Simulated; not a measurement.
# Sc on Au(100): change of the work function, part 5 of 5

How does Sc on the hollow site change the work function of Au(100) as the layer fills?

Plane-wave DFT, PBE, built-in PAW.

So far, work function, upper face (eV): step 2 (the clean slab) 5.09; step 5 (the covered slab, k-mesh 5×5×1, coverage 0.5 ML) 3.15; step 7 (the slab at 0.25 ML, atoms frozen) 2.45; step 8 (the substrate of the 0.25 ML cell alone) 5.16; step 9 (the adsorbate layer of the 0.25 ML cell alone) 3.51.

### 11. The same run with other settings

This step: plane-wave DFT, PBE, built-in PAW.

System of this step: Sc/Au(100). The cell holds 18 atoms: 16 Au and 2 Sc. Its edges and angles: a = 5.770 Å, b = 5.770 Å, c = 26.795 Å, α = 90.0°, β = 90.0°, γ = 90.0°. Vacuum lies along c.

A run with a changed input: it repeats the earlier run at 0.5 ML with basis.ecutwfc to 250 eV, scf.eigensolver.kind to davidson and scf.convergence.dr2_threshold from 1e-08 to 1e-11.

Input file input.yaml:

```yaml
crystal:
  lattice:
    - [5.7699913344, 0.0, 0.0]
    - [0.0, 5.7699913344, 0.0]
    - [0.0, 0.0, 26.7949634912]
  atoms:
    - { symbol: Au, position: [0.25, 0.25, 0.335884018] }
    - { symbol: Au, position: [0.0, 0.0, 0.4120177287] }
    - { symbol: Au, position: [0.25, 0.25, 0.4922181312] }
    - { symbol: Au, position: [0.0, 0.0, 0.5714757707] }
    - { symbol: Au, position: [0.25, 0.75, 0.335884018] }
    - { symbol: Au, position: [0.0, 0.5, 0.4120177287] }
    - { symbol: Au, position: [0.25, 0.75, 0.4922181312] }
    - { symbol: Au, position: [0.0, 0.5, 0.5714757707] }
    - { symbol: Au, position: [0.75, 0.25, 0.335884018] }
    - { symbol: Au, position: [0.5, 0.0, 0.4120177287] }
    - { symbol: Au, position: [0.75, 0.25, 0.4922181312] }
    - { symbol: Au, position: [0.5, 0.0, 0.5714757707] }
    - { symbol: Au, position: [0.75, 0.75, 0.335884018] }
    - { symbol: Au, position: [0.5, 0.5, 0.4120177287] }
    - { symbol: Au, position: [0.75, 0.75, 0.4922181312] }
    - { symbol: Au, position: [0.5, 0.5, 0.5714757707] }
    - { symbol: Sc, position: [0.25, 0.25, 0.664115982] }
    - { symbol: Sc, position: [0.75, 0.75, 0.664115982] }
kpoints:
  mp_grid: { grid: [5, 5, 1] }
hamiltonian:
  xc: pbe
scf:
  occupations: { method: fermi_dirac, width: 0.1 }
  convergence: { dr2_threshold: 1.0e-11 }
  eigensolver: { kind: davidson }
efield:
  axis: 3
  dipole_correction: true
  ramp_position: 0.97
  ramp_width: 0.06
relax:
  f_tol: 0.02
  max_steps: 60
  constraints: [{ sites: [0, 1, 4, 5, 8, 9, 12, 13] }]
output:
  bader: true
  dos: { projected: true, e_range: [-8, 4] }
  write_potential: true
  write_density: true
  volumetric_format: npy
basis:
  ecutwfc: "250 eV"
```

On the command line:

```
> dft run input.yaml --threads 4 --pin off --max-ram 12288MiB --backend cpu --events-out ev --progress --plain --runs-dir out
```

Numbers of over 12 decimals in the logs are rounded to 6 here.

Output:

```text
Warning: basis.ecutwfc = 250 eV is below the records' recommended 420 eV, and the density's cutoff is lower with it unless basis.ecutrho_ratio is high enough to keep the records' density cutoff: compare with a run at a higher cutoff
[...]
Crystal: 18 atoms, lattice volume = 892.079 Å³
Basis set: ecut = 250 eV, 8061 PW (Γ), exchange–correlation on 60×60×288 points (8 copies of the dense FFT grid, shifted against one another)
Bands: 196, of which v1, the nominal top of the filled ones, is band 163 counted from 1 (162 counted from 0)
Symmetry: 16 space group operations
[...]
k-points: 6 of 25
[...]
SCF iter   1: F=—  HF=-214636.763801 eV  |F-HF|=—  |Δ(HF+E_count)|=         —  Δρ=2.26e-2  dr2=1.40e1  ethr=1.77e-3  p=0.306 e·Å  D=6.21e-2 V/Å  ΔV_dip=-1.66 eV  dr2_dipole=3.30e0  V_vac-E_F(+/−)=3.11/4.78 eV  ⟨swp⟩=13.8  Hψ=5187  notcnv=1  reapply=1
[...]
SCF iter  15: F=-214635.909384 eV  HF=-214635.909384 eV  |F-HF|=1.46e-10  |Δ(HF+E_count)|=  1.75e-10  Δρ=2.33e-8  dr2=6.82e-12  ethr=8.36e-12 (applied; sched 1.00e-12)  p=0.300 e·Å  D=6.08e-2 V/Å  ΔV_dip=-1.63 eV  dr2_dipole=2.05e-13  V_vac-E_F(+/−)=3.50/5.13 eV  ⟨swp⟩=2.0  Hψ=2211  notcnv=0
WARN: efield: at this solve's end the planar-averaged density reaches 4.40e-5 e/Å³ inside the ramp window [0.9327, 0.0673] (bound 1e-5 e/Å³), and -2.63e-5 e/Å³ on another of its planes; by the running means of the window's planes the mean density over a ramp is at most 1.40e-5 e/Å³, which is held to the bound (the quickstart, § The vacuum guard, A window that rings); the window's nearer edge stands 7.20 Å from this s [...]
SCF 1 converged in 15 iterations: F = -214635.909384 eV  dr2 = 6.82e-12
  Residual-converged pass: ⟨swp⟩=5.0  Hψ=3948  notcnv=0  max |occ|·‖R‖ = 9.7e-9 eV (tolerance 1.0e-8 eV)  dr2=9.17e-12  dr2_onsite=5.22e-13  max |Δocc| = 2.1e-8
[...]
relax step   1: F+E_penalty+E_count = -214635.90938396 eV  Δ(F+E_penalty+E_count) = +0.000e0 eV  max|allowed force component| = 1.769e0 eV/Å  Δτ_max = 0.0000 Å  (15 SCF iters, accepted)
[...]
SCF iter  16: F=-214637.058841 eV  HF=-214637.058841 eV  |F-HF|=1.37e-9  |Δ(HF+E_count)|=  1.75e-10  Δρ=1.27e-8  dr2=2.19e-12  ethr=8.35e-12 (applied; sched 1.00e-12)  p=0.305 e·Å  D=6.18e-2 V/Å  ΔV_dip=-1.66 eV  dr2_dipole=8.14e-15  V_vac-E_F(+/−)=3.46/5.12 eV  ⟨swp⟩=2.0  Hψ=2206  notcnv=0
[...]
SCF 2 converged in 16 iterations: F = -214637.058841 eV  dr2 = 2.19e-12
[...]
relax step   2: F+E_penalty+E_count = -214637.05884075 eV  Δ(F+E_penalty+E_count) = -1.149e0 eV  max|allowed force component| = 1.681e0 eV/Å  Δτ_max = 0.1955 Å  (16 SCF iters, accepted)
SCF iter   1: F=—  HF=-214637.736675 eV  |F-HF|=—  |Δ(HF+E_count)|=         —  Δρ=5.68e-3  dr2=5.12e-1  ethr=8.97e-4  p=0.305 e·Å  D=6.18e-2 V/Å  ΔV_dip=-1.66 eV  dr2_dipole=1.43e-1  V_vac-E_F(+/−)=3.43/5.09 eV  ⟨swp⟩=5.8  Hψ=3102  notcnv=0  defer=2
[...]
SCF iter  16: F=-214637.694232 eV  HF=-214637.694232 eV  |F-HF|=5.82e-11  |Δ(HF+E_count)|=  3.20e-10  Δρ=1.39e-8  dr2=2.88e-12  ethr=8.34e-12 (applied; sched 1.00e-12)  p=0.328 e·Å  D=6.65e-2 V/Å  ΔV_dip=-1.78 eV  dr2_dipole=2.30e-13  V_vac-E_F(+/−)=3.33/5.11 eV  ⟨swp⟩=2.0  Hψ=2199  notcnv=0
[...]
SCF 3 converged in 16 iterations: F = -214637.694232 eV  dr2 = 2.88e-12
[...]
relax step   3: F+E_penalty+E_count = -214637.69423242 eV  Δ(F+E_penalty+E_count) = -6.354e-1 eV  max|allowed force component| = 7.700e-1 eV/Å  Δτ_max = 0.1914 Å  (16 SCF iters, accepted)
[...]
relax step   4: F+E_penalty+E_count = -214637.79992903 eV  Δ(F+E_penalty+E_count) = -1.057e-1 eV  max|allowed force component| = 3.162e-1 eV/Å  Δτ_max = 0.1949 Å  (16 SCF iters, accepted)
SCF iter   1: F=—  HF=-214637.841389 eV  |F-HF|=—  |Δ(HF+E_count)|=         —  Δρ=2.79e-3  dr2=1.11e-1  ethr=3.33e-4  p=0.358 e·Å  D=7.26e-2 V/Å  ΔV_dip=-1.94 eV  dr2_dipole=1.49e-2  V_vac-E_F(+/−)=3.15/5.09 eV  ⟨swp⟩=4.0  Hψ=2952  notcnv=0
[...]
SCF iter  15: F=-214637.824474 eV  HF=-214637.824474 eV  |F-HF|=4.07e-10  |Δ(HF+E_count)|=  6.98e-10  Δρ=1.36e-8  dr2=4.53e-12  ethr=8.32e-12 (applied; sched 1.00e-12)  p=0.352 e·Å  D=7.13e-2 V/Å  ΔV_dip=-1.91 eV  dr2_dipole=7.06e-14  V_vac-E_F(+/−)=3.21/5.12 eV  ⟨swp⟩=2.0  Hψ=2195  notcnv=0
[...]
SCF 5 converged in 15 iterations: F = -214637.824474 eV  dr2 = 4.53e-12
[...]
relax step   5: F+E_penalty+E_count = -214637.82447436 eV  Δ(F+E_penalty+E_count) = -2.455e-2 eV  max|allowed force component| = 1.961e-2 eV/Å  Δτ_max = 0.0624 Å  (15 SCF iters, accepted)
[...]
SCF converged after 15 iterations
Free energy (F): -214637.824474 eV
[...]
Internal energy: -214637.454150 eV  (E = F + TS)
E sigma→0 (E₀):  -214637.639312 eV
Entropy (-TS):   -0.370324 eV (-20.574 meV/atom)
Fermi energy:    4.279375 eV
Dipole field:    D = 0.071318 V/Å  (p = 0.351594 e·Å, saw-weighted, corrected)
Work function:   Φ+ = 3.2053 eV   Φ− = 5.1166 eV
[...]
Vacuum region:   at the solve's end the planar-averaged density reaches 4.92e-5 e/Å³ inside the ramp window [0.9327, 0.0673] (bound 1e-5 e/Å³), and -3.36e-5 e/Å³ on another of its planes; by the running means of the window's planes the mean density over a ramp is at most 1.45e-5 e/Å³, which is held to the bound (the quickstart, § The vacuum guard, A window that rings)
[...]
--- Forces (eV/Å), atoms counted from 1 ---
  atom   1  Au    -0.00000000     0.00000000    -0.57335734
  atom   2  Au    -0.00000000     0.00000000     0.52910398
  atom   3  Au     0.00000000     0.00000000    -0.00239823
  atom   4  Au     0.00000000    -0.00000000     0.01960708
  atom   5  Au     0.00000000    -0.00000000    -0.53152788
  atom   6  Au    -0.00000000     0.00000000     0.52910398
  atom   7  Au    -0.00000000     0.00000000     0.00879217
  atom   8  Au     0.00000000     0.00000000     0.01960708
  atom   9  Au     0.00000000    -0.00000000    -0.53152788
  atom  10  Au    -0.00000000     0.00000000     0.52910398
  atom  11  Au    -0.00000000     0.00000000     0.00879217
  atom  12  Au     0.00000000     0.00000000     0.01960708
  atom  13  Au     0.00000000     0.00000000    -0.57335734
  atom  14  Au    -0.00000000    -0.00000000     0.52910398
  atom  15  Au     0.00000000     0.00000000    -0.00239823
  atom  16  Au     0.00000000    -0.00000000     0.01960708
  atom  17  Sc     0.00000000     0.00000000     0.00079455
  atom  18  Sc     0.00000000     0.00000000     0.00079455
  max |Σ_I F_I| component: 5.49e-4 eV/Å
--- Band table (eV; the first three rows and the last of 6) ---
  k-point 0: bands = [... 159 lower, 3.8128, 4.1750, 4.1814, 4.1886, 4.3954, 4.3954, 4.4908, 4.4908, ... 29 higher]
  k-point 1: bands = [... 159 lower, 3.7365, 4.0181, 4.2575, 4.3456, 4.4357, 4.5058, 4.5698, 4.9401, ... 29 higher]
  k-point 2: bands = [... 159 lower, 4.0869, 4.1678, 4.2293, 4.2671, 4.5119, 4.7854, 4.8474, 5.0142, ... 29 higher]
  k-point 5: bands = [... 159 lower, 2.7494, 2.9611, 3.3899, 3.7230, 4.1189, 4.4169, 4.5495, 4.8110, ... 29 higher]
--- Relaxed structure (5 steps of the walk, 5 accepted, 0 SCFs on fresh bases) ---
  F+E_penalty+E_count = -214637.82447436 eV   max|allowed force component| = 1.961e-2 eV/Å
  atoms:
    - { symbol: Au, position: [0.25, 0.25, 0.335884018] }
    - { symbol: Au, position: [0.0, 0.0, 0.412018] }
    - { symbol: Au, position: [0.25, 0.25, 0.492243] }
    - { symbol: Au, position: [0, 0, 0.575334] }
    - { symbol: Au, position: [0.25, 0.75, 0.335884018] }
    - { symbol: Au, position: [0.0, 0.5, 0.412018] }
    - { symbol: Au, position: [0.25, 0.75, 0.492399] }
    - { symbol: Au, position: [0, 0.5, 0.575334] }
    - { symbol: Au, position: [0.75, 0.25, 0.335884018] }
    - { symbol: Au, position: [0.5, 0.0, 0.412018] }
    - { symbol: Au, position: [0.75, 0.25, 0.492399] }
    - { symbol: Au, position: [0.5, 0, 0.575334] }
    - { symbol: Au, position: [0.75, 0.75, 0.335884018] }
    - { symbol: Au, position: [0.5, 0.5, 0.412018] }
    - { symbol: Au, position: [0.75, 0.75, 0.492243] }
    - { symbol: Au, position: [0.5, 0.5, 0.575334] }
    - { symbol: Sc, position: [0.25, 0.25, 0.641885] }
    - { symbol: Sc, position: [0.75, 0.75, 0.641885] }
--- Bader charges: 18 sites ---
  site symbol  charge [e]  shift [e]
     0     Au     -0.0343     0.0000
     1     Au      0.0458     0.0000
     2     Au     -0.0563     0.0000
     3     Au     -0.5914     0.0001
     4     Au     -0.0490     0.0000
     5     Au      0.0458     0.0000
     6     Au     -0.0217     0.0000
     7     Au     -0.5914     0.0001
     8     Au     -0.0490     0.0000
     9     Au      0.0458     0.0000
    10     Au     -0.0217     0.0000
    11     Au     -0.5914     0.0001
    12     Au     -0.0343     0.0000
    13     Au      0.0458     0.0000
    14     Au     -0.0563     0.0000
    15     Au     -0.5914     0.0001
    16     Sc      1.2526     0.0002
    17     Sc      1.2526     0.0002
  estimated error of the sums over rays = 2.8e-4 e
```

Run time: 5.6 min. Hardware: 4 threads of Arm Neoverse V1, shared host; peak memory 2.1 GiB.

```
                      quantity  this run  earlier run  difference
work function, upper face (eV)     3.205        3.146       0.059
work function, lower face (eV)     5.117        5.081       0.036
 dipole along the normal (e·Å)    0.3516       0.3560     -0.0044
```

What moves beyond 0.01 in its unit (for the dipole 0.5 % and 5e-5 e·Å): work function, upper face (+0.0591 eV), work function, lower face (+0.0355 eV) and dipole along the normal (-0.00441 e·Å).

With this change the program also warns of density in the ramp of the sawtooth; these numbers are not the system's.

### 12. A changed input

System of this step: Au(100). The cell holds 4 atoms: 4 Au. Cell: a = 2.885 Å, b = 2.885 Å, c = 24.120 Å, α = 90.0°, β = 90.0°, γ = 90.0°. Vacuum lies along c.

Another changed input: it repeats the earlier run at 0 ML with basis.xc_grid to 1, scf.occupations.method from fermi_dirac to methfessel_paxton and scf.occupations.width from 0.1 to 0.05.

Input file input.yaml:

```yaml
crystal:
  lattice:
    - [2.8849956672, 0.0, 0.0]
    - [0.0, 2.8849956672, 0.0]
    - [0.0, 0.0, 24.12]
  atoms:
    - { symbol: Au, position: [0.5, 0.5, 0.3731343284] }
    - { symbol: Au, position: [0.0, 0.0, 0.4577114428] }
    - { symbol: Au, position: [0.5, 0.5, 0.5422885572] }
    - { symbol: Au, position: [0.0, 0.0, 0.6268656716] }
kpoints:
  mp_grid: { grid: [10, 10, 1] }
hamiltonian:
  xc: pbe
scf:
  occupations: { method: methfessel_paxton, width: 0.05 }
  convergence: { dr2_threshold: 1.0e-08 }
efield:
  axis: 3
  dipole_correction: true
  ramp_position: 0.97
  ramp_width: 0.06
relax:
  f_tol: 0.02
  max_steps: 60
  constraints: [{ sites: [0, 1] }]
output:
  write_potential: true
  write_density: true
  volumetric_format: npy
basis:
  xc_grid: 1
```

Output:

```text
[...]
Crystal: 4 atoms, lattice volume = 200.756 Å³
Basis set: ecut = 420 eV, 3901 PW (Γ)
Bands: 46, of which v1, the nominal top of the filled ones, is band 38 counted from 1 (37 counted from 0)
Symmetry: 8 space group operations
k-points: 21 of 100
[...]
SCF iter   1: F=—  HF=-52596.365896 eV  |F-HF|=—  |Δ(HF+E_count)|=         —  Δρ=3.14e-3  dr2=2.14e-1  ethr=1.77e-3  p=0.000 e·Å  D=2.95e-13 V/Å  ΔV_dip=-0.00 eV  dr2_dipole=3.26e-9  V_vac-E_F(+/−)=4.62/4.62 eV  ⟨swp⟩=8.2  Hψ=4249  notcnv=0  defer=13
[...]
SCF iter  10: F=-52596.357325 eV  HF=-52596.357325 eV  |F-HF|=1.37e-8  |Δ(HF+E_count)|=   3.72e-9  S|Δr|=    0.00e0  Δρ=1.97e-6  dr2=3.69e-9  ethr=1.32e-11  p=0.000 e·Å  D=1.83e-6 V/Å  ΔV_dip=-0.00 eV  dr2_dipole=9.76e-11  V_vac-E_F(+/−)=5.02/5.02 eV  ⟨swp⟩=9.3  Hψ=7451  notcnv=0
SCF 1 converged in 10 iterations: F = -52596.357325 eV  dr2 = 3.69e-9
[...]
relax step   1: F+E_penalty+E_count = -52596.35732519 eV  Δ(F+E_penalty+E_count) = +0.000e0 eV  max|allowed force component| = 3.232e-1 eV/Å  Δτ_max = 0.0000 Å  (10 SCF iters, accepted)
[...]
SCF iter  12: F=-52596.391350 eV  HF=-52596.391350 eV  |F-HF|=2.76e-9  |Δ(HF+E_count)|=   2.18e-9  S|Δr|=    0.00e0  Δρ=9.03e-7  dr2=5.40e-9  ethr=1.32e-11  p=-0.002 e·Å  D=-2.05e-3 V/Å  ΔV_dip=0.05 eV  dr2_dipole=1.48e-10  V_vac-E_F(+/−)=5.03/4.98 eV  ⟨swp⟩=8.0  Hψ=6572  notcnv=0
SCF 2 converged in 12 iterations: F = -52596.391350 eV  dr2 = 5.40e-9
relax step   2: F+E_penalty+E_count = -52596.39135043 eV  Δ(F+E_penalty+E_count) = -3.403e-2 eV  max|allowed force component| = 6.108e-2 eV/Å  Δτ_max = 0.1951 Å  (12 SCF iters, accepted)
SCF iter   1: F=—  HF=-52596.391666 eV  |F-HF|=—  |Δ(HF+E_count)|=         —  Δρ=1.65e-4  dr2=2.13e-4  ethr=7.93e-7  p=-0.002 e·Å  D=-2.05e-3 V/Å  ΔV_dip=0.05 eV  dr2_dipole=5.30e-5  V_vac-E_F(+/−)=5.03/4.98 eV  ⟨swp⟩=3.1  Hψ=2304  notcnv=0  defer=46
[...]
SCF iter   9: F=-52596.391625 eV  HF=-52596.391625 eV  |F-HF|=6.40e-10  |Δ(HF+E_count)|=   1.01e-9  S|Δr|=    0.00e0  Δρ=4.89e-7  dr2=1.53e-9  ethr=1.32e-11  p=-0.003 e·Å  D=-2.28e-3 V/Å  ΔV_dip=0.06 eV  dr2_dipole=1.02e-10  V_vac-E_F(+/−)=5.04/4.98 eV  ⟨swp⟩=9.1  Hψ=5895  notcnv=0
SCF 3 converged in 9 iterations: F = -52596.391625 eV  dr2 = 1.53e-9
relax step   3: F+E_penalty+E_count = -52596.39162534 eV  Δ(F+E_penalty+E_count) = -2.749e-4 eV  max|allowed force component| = 9.105e-3 eV/Å  Δτ_max = 0.0070 Å  (9 SCF iters, accepted)
[...]
SCF converged after 9 iterations
Stability not checked: this state was not tested for a lower state beside it, because cold or Methfessel-Paxton smearing, or corrected tetrahedra, fill the levels in a way that the test cannot read (fill_not_monotonic; see scf.lower_state_search)
Free energy (F): -52596.391625 eV
[...]
Internal energy: -52596.390960 eV  (E = F + TS)
E sigma→0 (E₀):  -52596.391459 eV
Entropy (-TS):   -0.000665 eV (-0.166 meV/atom)
Fermi energy:    3.689678 eV
Dipole field:    D = -0.002296 V/Å  (p = -0.002547 e·Å, saw-weighted, corrected)
Work function:   Φ+ = 5.0376 eV   Φ− = 4.9822 eV
[...]
--- Forces (eV/Å), atoms counted from 1 ---
  atom   1  Au    -0.00000000    -0.00000000    -0.35385131
  atom   2  Au     0.00000000     0.00000000     0.35571830
  atom   3  Au    -0.00000000    -0.00000000    -0.00910511
  atom   4  Au     0.00000000     0.00000000     0.00721288
  max |Σ_I F_I| component: 2.53e-5 eV/Å
--- Band table (eV; the first three rows and the last of 21) ---
  k-point 0: bands = [... 34 lower, 1.2686, 1.6609, 1.7566, 1.8195, 1.8195, 3.0666, 4.8167, 8.4458, ... 4 higher]
  k-point 1: bands = [... 34 lower, 1.4436, 1.5148, 1.6439, 1.6603, 1.8631, 3.4714, 5.3868, 8.5937, ... 4 higher]
  k-point 2: bands = [... 34 lower, 1.2929, 1.3400, 1.6370, 1.8193, 1.9946, 4.2952, 6.6191, 8.9337, ... 4 higher]
  k-point 20: bands = [... 34 lower, 2.4501, 2.5504, 5.9521, 5.9521, 8.1441, 8.1441, 8.8199, 8.8242, ... 4 higher]
--- Relaxed structure (3 steps of the walk, 3 accepted, 0 SCFs on fresh bases) ---
  F+E_penalty+E_count = -52596.39162534 eV   max|allowed force component| = 9.105e-3 eV/Å
  atoms:
    - { symbol: Au, position: [0.5, 0.5, 0.373134] }
    - { symbol: Au, position: [0.0, 0.0, 0.457711] }
    - { symbol: Au, position: [0.5, 0.5, 0.546883] }
    - { symbol: Au, position: [1.32342659683025e-17, 0.0, 0.635013] }
```

It took 15 s on 4 threads; peak memory 0.59 GiB; 59 s of CPU time.

Step by step:

| step | energy less that of the first step (eV) | largest force component (eV/Å) |
| --- | --- | --- |
| 1 | 0.0000 | 0.3232 |
| 2 | -0.0340 | 0.0611 |
| 3 | -0.0343 | 0.0091 |

The run keeps the 8 symmetry operations that it works with, so distortions that break them were not tested.

The atoms that moved most (Å):

| atom | dx | dy | dz | length |
| --- | --- | --- | --- | --- |
| Au4 | 0.000 | 0.000 | 0.197 | 0.197 |
| Au3 | 0.000 | 0.000 | 0.111 | 0.111 |

Final coordinates:

```cif
data_structure
_symmetry_space_group_name_H-M 'P 1'
_symmetry_Int_Tables_number 1
_cell_length_a 2.8850
_cell_length_b 2.8850
_cell_length_c 24.1200
_cell_angle_alpha 90.000
_cell_angle_beta 90.000
_cell_angle_gamma 90.000
_cell_volume 200.76
loop_
_atom_site_label
_atom_site_type_symbol
_atom_site_fract_x
_atom_site_fract_y
_atom_site_fract_z
_atom_site_occupancy
Au1 Au 0.50000 0.50000 0.37313 1
Au2 Au 0.00000 0.00000 0.45771 1
Au3 Au 0.50000 0.50000 0.54688 1
Au4 Au 0.00000 0.00000 0.63501 1
```

This step gave:

```
energy at zero smearing        : -52596.3915 eV
work function, upper face      : 5.038 eV
work function, lower face      : 4.982 eV
dipole along the normal        : -0.002547 e·Å
step between the vacuum levels : 0.05538 eV
```

```csv
quantity,this run,earlier run,difference
"work function, upper face (eV)",5.038,5.091,-0.053
"work function, lower face (eV)",4.982,5.046,-0.064
dipole along the normal (e·Å),-0.002547,-0.002054,-4.9e-4
```

What moves beyond 0.01 in its unit (for the dipole 0.5 % and 5e-5 e·Å): dipole along the normal (-0.000493 e·Å), work function, lower face (-0.0637 eV) and work function, upper face (-0.053 eV).

### 13. Outcome

* work function of the clean face: 5.09 eV
* work function at 0.11 ML: 3.53 eV
* work function at 0.25 ML: 2.45 eV
* work function at 0.5 ML: 3.15 eV
* dipole per adsorbate at 0.11 ML, positive end outwards: 3.16 D
* step of the potential from the moved charge at 0.25 ML, upper less lower side, atoms held: -2.74 eV

Sc lowers the work function of Au(100) at the lowest coverage, by 1.56 eV: the adsorbate layer has its positive end outwards. The dipole per adsorbate falls from 3.16 to 0.88 D as the layer fills. Neighbouring dipoles depolarise each other, and heights and bonding change with coverage too. The work function passes a minimum near 0.25 ML among the coverages run and rises again. The slab has 4 layers, at the tabulated experimental lattice constant, one starting site was run, and quantum-size effects of a slab this thin can reach one or two tenths of an eV. The main runs have no spin polarisation; a magnetic state could lie lower and would change these results.

[Logs are printed without paths, hosts, clocks, repeated set-up lines and the standing remarks that a program may print on its own settings, such as how far it seeks lower states.]

[Hosts, paths, dates, database ids (printed as entryN), source tags and the programs' standing remarks are cut or masked in the printed files.]

[Maps of the electrostatic potential energy from the program leave out the sawtooth potential of an applied field or a dipole correction, so their vacuum need not be flat; planar profiles and work functions include it.]
